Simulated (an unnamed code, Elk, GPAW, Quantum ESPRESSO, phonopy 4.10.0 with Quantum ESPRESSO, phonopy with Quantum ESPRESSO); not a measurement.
## KNb3 (Pm-3m): zone-centre modes from displaced atoms

Is this structure of KNb3 (Pm-3m) stable at the zone centre?

Method: DFT LDA, plane waves, GBRV ultrasoft pseudopotentials (first level), in Quantum ESPRESSO 7.5.

The structure was built from a prototype and need not be the compound's stable phase.

## Step 1: Starting point

Symmetry: Pm-3m, No. 221, cubic system. Conventional cell: a = 4.946 Å, b = 4.946 Å, c = 4.946 Å, α = 90.00°, β = 90.00°, γ = 90.00°. Nearest to K lie 12 Nb at 3.50 Å. Nb has 8 Nb at 3.50 Å and 4 K at 3.50 Å nearest. Farther neighbours are not listed.

## Step 2: A first look

A cheap run with smearing and empty bands tells whether the crystal has a gap, which sets the smearing width and the k meshes later on.

This step: DFT LDA, scalar-relativistic, plane waves, PAW; PAW set soft_1 (unnamed code).

input.yaml

```yaml
crystal:
  lattice:
    - [4.94554236, 0.0, 0.0]
    - [0.0, 4.94554236, 0.0]
    - [0.0, 0.0, 4.94554236]
  atoms:
    - { symbol: K, position: [0.0, 0.0, 0.0] }
    - { symbol: Nb, position: [0.0, 0.5, 0.5] }
    - { symbol: Nb, position: [0.5, 0.0, 0.5] }
    - { symbol: Nb, position: [0.5, 0.5, 0.0] }
kpoints:
  mp_grid: { grid: [4, 4, 4] }
hamiltonian:
  xc: lda
  pseudopotentials: { kind: paw, paw: { folder: soft_1 }, xc_functional: pbe }
scf:
  occupations: { method: gaussian, width: 0.1 }
output:
  forces: true
  stress: true
  eigenvalues: true
```

Launch:

```bash
dft run input.yaml --threads 2 --pin off --max-ram 5120MiB --backend cpu --events-out ev --progress --plain --runs-dir out
```

Numbers of over 12 decimals in the logs are rounded to 6 here.

Output:

```text
Engine: dft, x86_64-unknown-linux-gnu
Pseudopotentials: kind: paw
Pseudopotential: K, paw, valence charge 9, recommended cutoff 420 eV (normal), soft_1/K.paw
Pseudopotential: Nb, paw, valence charge 13, recommended cutoff 420 eV (normal), soft_1/Nb.paw
Functional definition: SPW92
  exchange = slater_x
  correlation = pw_c
Crystal: 4 atoms, lattice volume = 120.960 Å³
Basis set: ecut = 420 eV, 2373 PW (Γ)
Bands: 29, of which v1, the nominal top of the filled ones, is band 24 counted from 1 (23 counted from 0)
Symmetry: 48 space group operations
Space group: Pm-3m (ITA 221), of the structure as read, at distance tolerance 4.9e-5 Å
k-points: 10 of 64
Non-local potential: K, projectors of the file, l = 0: 3, l = 1: 2, l = 2: 2
Non-local potential: Nb, projectors of the file, l = 0: 3, l = 1: 2, l = 2: 2, l = 3: 1
PAW form: soft (Blöchl's): semilocal exchange-correlation on the pseudo side does not see the compensation charge
[...]
Σ components = -14814.444016   (vs F -14814.444016, Δ=0.00e0)
--- Forces (eV/Å), atoms counted from 1 ---
  atom   1  K      0.00000000    -0.00000000     0.00000000
  atom   2  Nb     0.00000000    -0.00000000     0.00000000
  atom   3  Nb     0.00000000    -0.00000000     0.00000000
  atom   4  Nb     0.00000000    -0.00000000     0.00000000
  max |Σ_I F_I| component: 1.03e-28 eV/Å
--- Stress (GPa, compression-positive) ---
      -19.061525       0.000000       0.000000
        0.000000     -19.061525       0.000000
        0.000000       0.000000     -19.061525
  P = ⅓ Tr σ = -19.0615 GPa (-190.615 kbar)
--- Band table (eV; the first three rows and the last of 10) ---
  k-point 0: bands = [... 20 lower, 7.0459, 7.0459, 7.0459, 9.0498, 9.0498, 9.0498, 10.0551, 10.0551, ... 1 higher]
  k-point 1: bands = [... 20 lower, 7.1977, 7.3043, 7.3043, 8.8076, 8.9808, 8.9808, 9.4820, 9.6102, ... 1 higher]
  k-point 2: bands = [... 20 lower, 7.7380, 7.9144, 7.9144, 8.2301, 8.2301, 8.5108, 8.7370, 9.0546, ... 1 higher]
  k-point 9: bands = [... 20 lower, 8.2926, 8.2926, 8.2926, 8.9087, 9.0190, 9.0190, 9.0190, 9.4188, ... 1 higher]
[key lines of the parts left out:]
SCF converged after 9 iterations
Free energy (F): -14814.444016 eV
Fermi energy:    8.353003 eV
```

Run time: 1.8 s. Hardware: 2 threads of Intel Xeon 6975P-C (Granite Rapids), shared host; peak memory 0.36 GiB; 1.3 s of CPU time.

Worked out from the results:

```yaml
pressure: -19.06 GPa
volume_per_atom: 30.24 Å³
gap_on_the_k_mesh: 0 eV
```

No gap opens on this mesh, so smearing is kept; the start stands at -19 GPa.

## Step 3: Relaxing the cell, Quantum ESPRESSO LDA

A level has its own equilibrium cell, which is sought here; levels that aren't relaxed below take the first one's cell. Plane waves with GBRV ultrasoft potentials: the basis doesn't move with the atoms and converges with the cutoff.

This step: DFT LDA, plane waves, GBRV ultrasoft pseudopotentials (Quantum ESPRESSO 7.5).

relax.py

```python
import os
import numpy as np
from ase.io import read, write
from ase.calculators.espresso import Espresso, EspressoProfile
from ase.constraints import FixSymmetry
from ase.optimize import BFGS
from ase.filters import FrechetCellFilter

def calculator(label):
    return Espresso(profile=EspressoProfile(command='mpirun -n 2 pw.x -nk 2', pseudo_dir=os.path.abspath('pseudo')), directory=label,
                    pseudopotentials={'K': 'K.upf', 'Nb': 'Nb.upf'}, kpts=(8, 8, 8),
                    input_data=dict(ecutwfc=54.0, ecutrho=324.0, occupations='smearing', smearing='fd', degauss=0.00735, conv_thr=1e-10,
                                    mixing_beta=0.7, electron_maxstep=200, tprnfor=True, tstress=True))

atoms = read('POSCAR')
atoms.set_constraint(FixSymmetry(atoms, symprec=1e-3))
atoms.calc = calculator('relax')
opt = BFGS(FrechetCellFilter(atoms), trajectory='relax.traj')
if not opt.run(fmax=0.002, steps=80):
    raise RuntimeError('relaxation not converged')
print('cell', atoms.cell.cellpar().round(4), 'volume per atom', round(atoms.get_volume() / len(atoms), 4))
```

POSCAR

```
K  Nb
 1.0000000000000000
     4.9455423600000001    0.0000000000000000    0.0000000000000000
     0.0000000000000000    4.9455423600000001    0.0000000000000000
     0.0000000000000000    0.0000000000000000    4.9455423600000001
 K   Nb 
   1   3
Direct
  0.0000000000000000  0.0000000000000000  0.0000000000000000
  0.0000000000000000  0.5000000000000000  0.5000000000000000
  0.5000000000000000  0.0000000000000000  0.5000000000000000
  0.5000000000000000  0.5000000000000000  0.0000000000000000
```

Launch:

```bash
python relax.py
```

Output:

```text
[clock times left out]
Step          Energy          fmax
BFGS:    0    -5585.714915        3.581807
BFGS:    1    -5586.250776        3.415051
BFGS:    2    -5588.046529        2.523789
BFGS:    3    -5589.186312        1.225991
BFGS:    4    -5589.433965        0.403111
BFGS:    5    -5589.460597        0.039801
BFGS:    6    -5589.460725        0.001330
cell [ 4.2593  4.2593  4.2593 90.     90.     90.    ] volume per atom 19.3173
```

The steps of the relaxation:

| step | energy less that of the first step (eV) | volume (Å³) |
| --- | --- | --- |
| 1 | 0.0000 | 120.96 |
| 2 | -0.5359 | 116.41 |
| 3 | -2.3316 | 100.19 |
| 4 | -3.4714 | 86.24 |
| 5 | -3.7191 | 74.84 |
| 6 | -3.7457 | 77.51 |
| 7 | -3.7458 | 77.27 |

| cell as run | before | after | change |
| --- | --- | --- | --- |
| a (Å) | 4.946 | 4.259 | -13.9 % |
| b (Å) | 4.946 | 4.259 | -13.9 % |
| c (Å) | 4.946 | 4.259 | -13.9 % |
| volume (Å³/atom) | 30.24 | 19.32 | -36.1 % |

The relaxed structure:

```
K Nb
1.0
     4.25927    0.00000    0.00000
     0.00000    4.25927    0.00000
     0.00000    0.00000    4.25927
K Nb
1 3
Direct
  0.00000 0.00000 0.00000
  0.00000 0.50000 0.50000
  0.50000 0.00000 0.50000
  0.50000 0.50000 0.00000
```

Numbers from this step:

| Property | Result |
| --- | --- |
| volume per atom | 19.32 Å³ |

The cutoff is raised for this step, since the stress converges more slowly than the forces and a low one would shrink the cell.

## Step 4: Forces on displaced atoms, Quantum ESPRESSO LDA (own cell)

At the zone centre all cells move alike, so single atoms of the unit cell are moved, by 0.03 Å along the few directions that symmetry leaves unlike.

forces.py

```python
import os
import numpy as np
from ase.io import read, write
from ase.calculators.espresso import Espresso, EspressoProfile
from glob import glob

def calculator(label):
    return Espresso(profile=EspressoProfile(command='mpirun -n 2 pw.x -nk 2', pseudo_dir=os.path.abspath('pseudo')), directory=label,
                    pseudopotentials={'K': 'K.upf', 'Nb': 'Nb.upf'}, kpts=(8, 8, 8),
                    input_data=dict(ecutwfc=40.0, ecutrho=240.0, occupations='smearing', smearing='fd', degauss=0.00735, conv_thr=1e-10,
                                    mixing_beta=0.7, electron_maxstep=200, tprnfor=True, tstress=False))

forces = []
for name in sorted(glob('POSCAR-*')):
    atoms = read(name, format='vasp')
    atoms.calc = calculator(name.replace('POSCAR', 'disp'))
    forces.append(atoms.get_forces())
    print(name, 'energy', round(atoms.get_potential_energy(), 6), 'eV  largest force', round(float(abs(forces[-1]).max()), 5), 'eV/A', flush=True)
np.save('forces.npy', np.array(forces))
```

POSCAR

```
K  Nb
 1.0000000000000000
     4.2592723999999977    0.0000000000000000    0.0000000000000000
     0.0000000000000000    4.2592723999999977    0.0000000000000000
     0.0000000000000000    0.0000000000000000    4.2592723999999977
 K   Nb 
   1   3
Direct
  0.0000000000000000  0.0000000000000000  0.0000000000000000
  0.0000000000000000  0.5000000000000000  0.5000000000000000
  0.5000000000000000  0.0000000000000000  0.5000000000000000
  0.5000000000000000  0.5000000000000000  0.0000000000000000
```

displace.py

```python
import phonopy
from phonopy.interface.calculator import read_crystal_structure, write_supercells_with_displacements

cell, info = read_crystal_structure('POSCAR', interface_mode='vasp')
ph = phonopy.Phonopy(cell, supercell_matrix=[1, 1, 1], primitive_matrix='P')
ph.generate_displacements(distance=0.03)
write_supercells_with_displacements('vasp', ph.supercell, ph.supercells_with_displacements)
ph.save('phonopy_disp.yaml')
print(len(ph.supercells_with_displacements), 'displaced supercells of', len(ph.supercell), 'atoms')
```

Launch:

```bash
python displace.py
python forces.py
```

Output:

```text
POSCAR-001 energy -5589.395063 eV  largest force 0.14698 eV/A
POSCAR-002 energy -5589.396182 eV  largest force 0.09917 eV/A
```

The largest force components lie between 0.099 and 0.15 eV/Å. The forces are taken at 40 Ry, well under the cutoff of the relaxation, so they carry a larger basis error.

## Step 5: Force constants by phonopy, Quantum ESPRESSO LDA (own cell)

Forces over shifts give the constants, symmetry fills in the rest, and the drift of the forces is removed so that the acoustic modes vanish at Γ.

phonons.py

```python
import numpy as np
import phonopy

ph = phonopy.load('phonopy_disp.yaml', produce_fc=False, is_nac=False)
f = np.load('forces.npy')
ph.forces = f - f.mean(axis=1, keepdims=True)
ph.produce_force_constants()
ph.symmetrize_force_constants()
ph.run_qpoints([[0, 0, 0]])
print('THz', np.round(ph.qpoints.frequencies[0], 3))
ph.set_irreps([0, 0, 0], degeneracy_tolerance=0.05)
ph.show_irreps()
```

Launch:

```bash
python phonons.py
```

Output:

```text
THz [-1.244 -1.244 -1.244 -0.    -0.     0.     3.466  3.466  3.466  6.771
  6.771  6.771]

-------------------------------
  Irreducible representations
-------------------------------
q-point: [0. 0. 0.]
Point group: m-3m
Point group at q-point: m-3m

Original rotation matrices:

     1         2         3         4         5         6
 --------  --------  --------  --------  --------  --------
  1  0  0  -1  0  0   0 -1  0   0  1  0  -1  0  0   1  0  0
  0  1  0   0 -1  0   1  0  0  -1  0  0   0 -1  0   0  1  0
  0  0  1   0  0 -1   0  0  1   0  0 -1   0  0  1   0  0 -1

     7         8         9        10        11        12
 --------  --------  --------  --------  --------  --------
  0  1  0   0 -1  0   1  0  0  -1  0  0   0 -1  0   0  1  0
 -1  0  0   1  0  0   0 -1  0   0  1  0  -1  0  0   1  0  0
  0  0  1   0  0 -1   0  0 -1   0  0  1   0  0 -1   0  0  1

    13        14        15        16        17        18
 --------  --------  --------  --------  --------  --------
 -1  0  0   1  0  0   0  1  0   0 -1  0   0  0  1   0  0 -1
  0  1  0   0 -1  0   1  0  0  -1  0  0   1  0  0  -1  0  0
  0  0 -1   0  0  1   0  0 -1   0  0  1   0  1  0   0 -1  0

    19        20        21        22        23        24
 --------  --------  --------  --------  --------  --------
  0  0  1   0  0 -1   0  0  1   0  0 -1   0  0  1   0  0 -1
  0 -1  0   0  1  0  -1  0  0   1  0  0   0  1  0   0 -1  0
  1  0  0  -1  0  0   0 -1  0   0  1  0  -1  0  0   1  0  0

    25        26        27        28        29        30
 --------  --------  --------  --------  --------  --------
  0  0 -1   0  0  1   0  0 -1   0  0  1   0  0 -1   0  0  1
  1  0  0  -1  0  0   0 -1  0   0  1  0  -1  0  0   1  0  0
  0 -1  0   0  1  0  -1  0  0   1  0  0   0  1  0   0 -1  0

    31        32        33        34        35        36
 --------  --------  --------  --------  --------  --------
  0  0 -1   0  0  1   0  1  0   0 -1  0   1  0  0  -1  0  0
[...]
37        38        39        40        41        42
 --------  --------  --------  --------  --------  --------
[...]
43        44        45        46        47        48
 --------  --------  --------  --------  --------  --------
[...]
Transformation matrix:

 1.000  0.000  0.000
 0.000  1.000  0.000
 0.000  0.000  1.000

Rotation matrices after transformation matrix:

     E         i        C4        S4       C4^2       sgh
 --------  --------  --------  --------  --------  --------
[...]
C4        S4       C4^2       sgh       C2        sgd
 --------  --------  --------  --------  --------  --------
[...]
C4^2       sgh       C2        sgd       C3        S6
 --------  --------  --------  --------  --------  --------
[...]
C2        sgd       C3        S6        C4        S4
 --------  --------  --------  --------  --------  --------
[...]
C3        S6        C2        sgd       C3        S6
 --------  --------  --------  --------  --------  --------
[...]
C4        S4        C3        S6        C4        S4
 --------  --------  --------  --------  --------  --------
[...]
0  1  0   0 -1  0   0  0  1   0  0 -1   0  0  1   0  0 -1
  1  0  0  -1  0  0   1  0  0  -1  0  0   0 -1  0   0  1  0

    C3        S6        C2        sgd       C3        S6
 --------  --------  --------  --------  --------  --------
  0 -1  0   0  1  0  -1  0  0   1  0  0   0 -1  0   0  1  0
  0  0  1   0  0 -1   0  0  1   0  0 -1   0  0 -1   0  0  1
 -1  0  0   1  0  0   0  1  0   0 -1  0   1  0  0  -1  0  0

    C2        sgd       C3        S6        C4        S4
 --------  --------  --------  --------  --------  --------
 -1  0  0   1  0  0   0  1  0   0 -1  0   1  0  0  -1  0  0
  0  0 -1   0  0  1   0  0 -1   0  0  1   0  0 -1   0  0  1
  0 -1  0   0  1  0  -1  0  0   1  0  0   0  1  0   0 -1  0

Character table:

  1 (  -1.244): T1u
    ( 3,   0.0) ( 3, 180.0) ( 1,   0.0) ( 1, 180.0) ( 1, 180.0) ( 1,   0.0)
    ( 1,   0.0) ( 1, 180.0) ( 1, 180.0) ( 1,   0.0) ( 1, 180.0) ( 1,   0.0)
    ( 1, 180.0) ( 1,   0.0) ( 1, 180.0) ( 1,   0.0) ( 0,   0.0) ( 0,   0.0)
    ( 1, 180.0) ( 1,   0.0) ( 0,   0.0) ( 0,   0.0) ( 1,   0.0) ( 1, 180.0)
    ( 0,   0.0) ( 0,   0.0) ( 1, 180.0) ( 1,   0.0) ( 0,   0.0) ( 0,   0.0)
    ( 1,   0.0) ( 1, 180.0) ( 0,   0.0) ( 0,   0.0) ( 1,   0.0) ( 1, 180.0)
    ( 0,   0.0) ( 0,   0.0) ( 1, 180.0) ( 1,   0.0) ( 0,   0.0) ( 0,   0.0)
    ( 1, 180.0) ( 1,   0.0) ( 0,   0.0) ( 0,   0.0) ( 1,   0.0) ( 1, 180.0)

  4 (  -0.000): T1u
    ( 3,   0.0) ( 3, 180.0) ( 1,   0.0) ( 1, 180.0) ( 1, 180.0) ( 1,   0.0)
    ( 1,   0.0) ( 1, 180.0) ( 1, 180.0) ( 1,   0.0) ( 1, 180.0) ( 1,   0.0)
    ( 1, 180.0) ( 1,   0.0) ( 1, 180.0) ( 1,   0.0) ( 0,   0.0) ( 0,   0.0)
    ( 1, 180.0) ( 1,   0.0) ( 0,   0.0) ( 0,   0.0) ( 1,   0.0) ( 1, 180.0)
    ( 0,   0.0) ( 0,   0.0) ( 1, 180.0) ( 1,   0.0) ( 0,   0.0) ( 0,   0.0)
    ( 1,   0.0) ( 1, 180.0) ( 0,   0.0) ( 0,   0.0) ( 1,   0.0) ( 1, 180.0)
    ( 0,   0.0) ( 0,   0.0) ( 1, 180.0) ( 1,   0.0) ( 0,   0.0) ( 0,   0.0)
    ( 1, 180.0) ( 1,   0.0) ( 0,   0.0) ( 0,   0.0) ( 1,   0.0) ( 1, 180.0)

  7 (   3.466): T2u
[...]
10 (   6.771): T1u
    ( 3,   0.0) ( 3, 180.0) ( 1,   0.0) ( 1, 180.0) ( 1, 180.0) ( 1,   0.0)
    ( 1,   0.0) ( 1, 180.0) ( 1, 180.0) ( 1,   0.0) ( 1, 180.0) ( 1,   0.0)
    ( 1, 180.0) ( 1,   0.0) ( 1, 180.0) ( 1,   0.0) ( 0,   0.0) ( 0,   0.0)
    ( 1, 180.0) ( 1,   0.0) ( 0,   0.0) ( 0,   0.0) ( 1,   0.0) ( 1, 180.0)
    ( 0,   0.0) ( 0,   0.0) ( 1, 180.0) ( 1,   0.0) ( 0,   0.0) ( 0,   0.0)
    ( 1,   0.0) ( 1, 180.0) ( 0,   0.0) ( 0,   0.0) ( 1,   0.0) ( 1, 180.0)
    ( 0,   0.0) ( 0,   0.0) ( 1, 180.0) ( 1,   0.0) ( 0,   0.0) ( 0,   0.0)
    ( 1, 180.0) ( 1,   0.0) ( 0,   0.0) ( 0,   0.0) ( 1,   0.0) ( 1, 180.0)
```

Numbers from this step:

```yaml
highest_optical_zone_centre_mode_no_lo_to_term: 225.9 cm⁻¹
lowest_optical_zone_centre_mode: -41.5 cm⁻¹
```

No LO-TO term; unit eigenvectors of the mass-weighted matrix. The modes at Γ (shares of kinetic energy by element, %) (negative means imaginary):

| mode | frequency (cm⁻¹) | symmetry | K % | Nb % |
| --- | --- | --- | --- | --- |
| 1 | -41.5 | T1u | 20 | 80 |
| 2 | -41.5 | T1u | 20 | 80 |
| 3 | -41.5 | T1u | 20 | 80 |
| 4 | 0.0 | T1u | 12 | 88 |
| 5 | 0.0 | T1u | 12 | 88 |
| 6 | 0.0 | T1u | 12 | 88 |
| 7 | 115.6 | T2u | 0 | 100 |
| 8 | 115.6 | T2u | 0 | 100 |
| 9 | 115.6 | T2u | 0 | 100 |
| 10 | 225.9 | T1u | 68 | 32 |
| 11 | 225.9 | T1u | 68 | 32 |
| 12 | 225.9 | T1u | 68 | 32 |

Displacements in mode 1 (-41.5 cm⁻¹), the largest set to 1:
```
K1   0.03  0.06 -0.85
Nb2 -0.03  0.02 -0.32
Nb3  0.01 -0.07 -0.32
Nb4  0.01  0.02  1.00
```

Displacements in mode 11 (225.9 cm⁻¹), the largest set to 1:
```
K1   0.00  0.01  1.00
Nb2  0.00  0.00 -0.29
Nb3  0.00  0.00 -0.29
Nb4  0.00  0.00  0.17
```

The lowest optical mode at Γ is imaginary, 42i cm⁻¹.

## Step 6: Displaced cells, GPAW LDA szp(dzp)

Atomic orbitals (szp(dzp)) on a grid make a smaller and less complete basis than plane waves.

This step: DFT LDA, scalar-relativistic, numerical atomic orbitals (szp(dzp)), GPAW PAW setups (GPAW 26.7.0).

forces.py

```python
import os
import numpy as np
from ase.io import read, write
from gpaw import GPAW, FermiDirac
from glob import glob
from ase.parallel import parprint, world

def calculator(label):
    return GPAW(mode='lcao', basis='szp(dzp)', h=0.14, xc='LDA', kpts={'size': (10, 10, 10), 'gamma': True},
                occupations=FermiDirac(0.1), convergence={'density': 1e-7}, maxiter=200, txt=label + '.txt')

forces = []
for name in sorted(glob('POSCAR-*')):
    atoms = read(name, format='vasp')
    atoms.calc = calculator(name.replace('POSCAR', 'disp'))
    forces.append(atoms.get_forces())
    parprint(name, 'energy', round(atoms.get_potential_energy(), 6), 'eV  largest force', round(float(abs(forces[-1]).max()), 5), 'eV/A', flush=True)
if world.rank == 0:
    np.save('forces.npy', np.array(forces))
```

POSCAR is that of step 4.

displace.py is that of step 4.

Launch:

```bash
python displace.py
mpirun -n 2 gpaw python forces.py
```

Output:

```text

```

The run was cut off at its time limit.

The time allotted to this level ran out, so this level gives no phonons.

## Step 7: Forces on displaced atoms, Elk LDA

An all-electron basis needs no pseudopotential; its forces carry a basis error. Each shift is made both ways, which removes forces left at rest.

This step: DFT LDA, all-electron LAPW, scalar-relativistic valence (Elk 11.2.3 (patched)).

forces.py

```python
import os
import numpy as np
from ase.io import read, write
from ase.calculators.elk import ELK, ElkProfile
from glob import glob

def calculator(label):
    return ELK(profile=ElkProfile(command='elk', sppath=os.path.abspath('species') + '/'), directory=label, tasks=[0], xctype=3, ngridk=np.array((10, 10, 10)),
               rgkmax=8.0, gmaxvr=14.0, lmaxo=8, lmaxapw=10, stype=3, swidth=0.00367, epspot=1e-8, epsengy=1e-6, maxscl=200, mixtype=3, nempty=6)

forces = []
for name in sorted(glob('POSCAR-*')):
    atoms = read(name, format='vasp')
    atoms.calc = calculator(name.replace('POSCAR', 'disp'))
    forces.append(atoms.get_forces())
    print(name, 'energy', round(atoms.get_potential_energy(), 6), 'eV  largest force', round(float(abs(forces[-1]).max()), 5), 'eV/A', flush=True)
np.save('forces.npy', np.array(forces))
```

POSCAR is that of step 6.

displace.py, as its differences from that of step 6:

```diff
@@ -5,3 +5,3 @@
 ph = phonopy.Phonopy(cell, supercell_matrix=[1, 1, 1], primitive_matrix='P')
-ph.generate_displacements(distance=0.03)
+ph.generate_displacements(distance=0.03, is_plusminus=True)
 write_supercells_with_displacements('vasp', ph.supercell, ph.supercells_with_displacements)
```

Launch:

```bash
python displace.py
OMP_NUM_THREADS=2 python forces.py
```

Output:

```text
POSCAR-001 energy -327889.694804 eV  largest force 0.16712 eV/A
POSCAR-002 energy -327889.694792 eV  largest force 0.16759 eV/A
POSCAR-003 energy -327889.696038 eV  largest force 0.10492 eV/A
```

The run was cut off at its time limit.

The time allotted to this level ran out, so this level gives no phonons.

## Step 8: Summary of results

```json
{"space group after relaxation": "Pm-3m", "highest optical zone-centre mode (no LO-TO term) (first level)": "225.9 cm⁻¹"}
```

In words: With Quantum ESPRESSO LDA the optical modes of KNb3 at the zone centre run from 42i to 226 cm⁻¹, so the structure is a saddle point at this level. No phonons were obtained from GPAW LDA szp(dzp) and Elk LDA. These are harmonic frequencies at zero temperature: anharmonic shifts and linewidths and thermal expansion are left out. In a metal the frequencies hang on the k mesh and the smearing, most of all near Kohn anomalies. The unnamed code's run uses PAW files made for PBE under another functional. The structure is a hypothetical one, built on a prototype.

[Host names and launcher messages were left out of these logs when they were recorded.]

[Logs are printed without paths, hosts, clocks, repeated set-up lines and the standing remarks that a program may print on its own settings, such as how far it seeks lower states.]

[Hosts, paths, dates, database ids (printed as entryN), source tags and the programs' standing remarks are cut or masked in the printed files.]
